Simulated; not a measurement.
## AlH3 (model cell, started as ReO3 type), mode at q = (-0.5, -0.5, -0.5) of 314.7i cm⁻¹, pattern of space group no. 167: energy from the parent against largest atomic shift, fitted and tested on a withheld row

System: AlH3 (model cell, started as ReO3 type), mode at q = (-0.5, -0.5, -0.5) of 314.7i cm⁻¹, pattern of space group no. 167, 2 Al and 6 H in the cell. Cell as run: a = 4.825, b = 4.825, c = 4.825 Å, angles 90.0, 60.0, 60.0°, 8 atoms. From the study “AlH3 (model cell, started as ReO3 type): following an unstable mode”.

Method: DFT PBEsol, scalar-relativistic, plane waves, PAW. Settings shared by all rows: cutoff 420 eV. Each path keeps the symmetry of its pattern, so a lower phase may lie along a pattern not tried. The starting cell was built on a prototype and not taken from a measurement, so the phase need not exist.

Computed values, one withheld:

```
largest atomic shift (Å)  energy from the parent (meV/atom)
                       0                               0.00
                    0.04                              -0.22
                    0.08                              -0.86
                    0.14                              -2.47
                    0.22                              -5.31
                    0.32                                  ?
                    0.45                              -6.15
                     0.6                              13.62
```

Q: What energy from the parent should the row at largest atomic shift = 0.32 Å hold? Fit a suitable law to the other rows.

**Law.** Measured from the parent, where it is zero, the energy is expanded in even powers of the amplitude, as for a mode whose two signs are alike. In symbols, E = c2 u² + c4 u⁴ + c6 u⁶, with energy from the parent in meV/atom.

**Fit.** Least squares on 6 rows gives c2 = -137.256, c4 = 581.161 and c6 = -263.337.

```
largest atomic shift (Å)  computed     fit  computed − fit
                    0.04     -0.22  -0.218          -0.002
                    0.08     -0.86  -0.855          -0.005
                    0.14     -2.47  -2.469          -0.001
                    0.22     -5.31  -5.312           0.002
                    0.45     -6.15  -6.150           0.000
                     0.6     13.62  13.620           0.000
```

The quadratic term is negative, so the parent is unstable along this mode; the fit's minimum lies at u = 0.36 Å, 8.6 meV/atom down.

**Prediction.** At largest atomic shift = 0.32 Å the law predicts -8.244 meV/atom. The computed value is -8.23 meV/atom, 0.014 above the prediction (0.2 % of it). The row lies between fitted rows, so this is an interpolation. The miss is 5.7 times the rms residual of the fit, 0.002.

Wall times in the study that this comes from, which may hold more runs than are used here (PBEsol, AlH3, cutoff 420 eV), all on 4 threads of Arm Neoverse V2, shared host:

| run | atoms | k-mesh | q-mesh | runs | wall time |
| --- | --- | --- | --- | --- | --- |
| SCF | 4 | 6×6×6 | – | 1 | 0.74 s |
| cell relaxation | 4 | 6×6×6 | – | 1 | 1.1 s |
| cell relaxation | 4 | 10×10×10 | – | 1 | 0.93 s |
| SCF | 4 | 10×10×10 | – | 1 | 0.45 s |
| cell relaxation | 4 | 12×12×12 | – | 1 | 1.6 s |
| DFPT phonons and Raman tensors | 4 | 12×12×12 | – | 1 | 24 s |
| DFPT phonons | 4 | 12×12×12 | 4×4×4 | 1 | 91 s |
| SCF | 8 | 10×10×10 | – | 16 | 0.74 to 1.5 s each |
| cell relaxation | 8 | 10×10×10 | – | 1 | 13 s |
| cell relaxation | 8 | 8×8×8 | – | 1 | 1.8 s |
| DFPT phonons and Raman tensors | 8 | 8×8×8 | – | 1 | 62 s |

[Logs are printed without paths, hosts, clocks, repeated set-up lines and the standing remarks that a program may print on its own settings, such as how far it seeks lower states.]

[Hosts, paths, dates, database ids (printed as entryN), source tags and the programs' standing remarks are cut or masked in the printed files.]
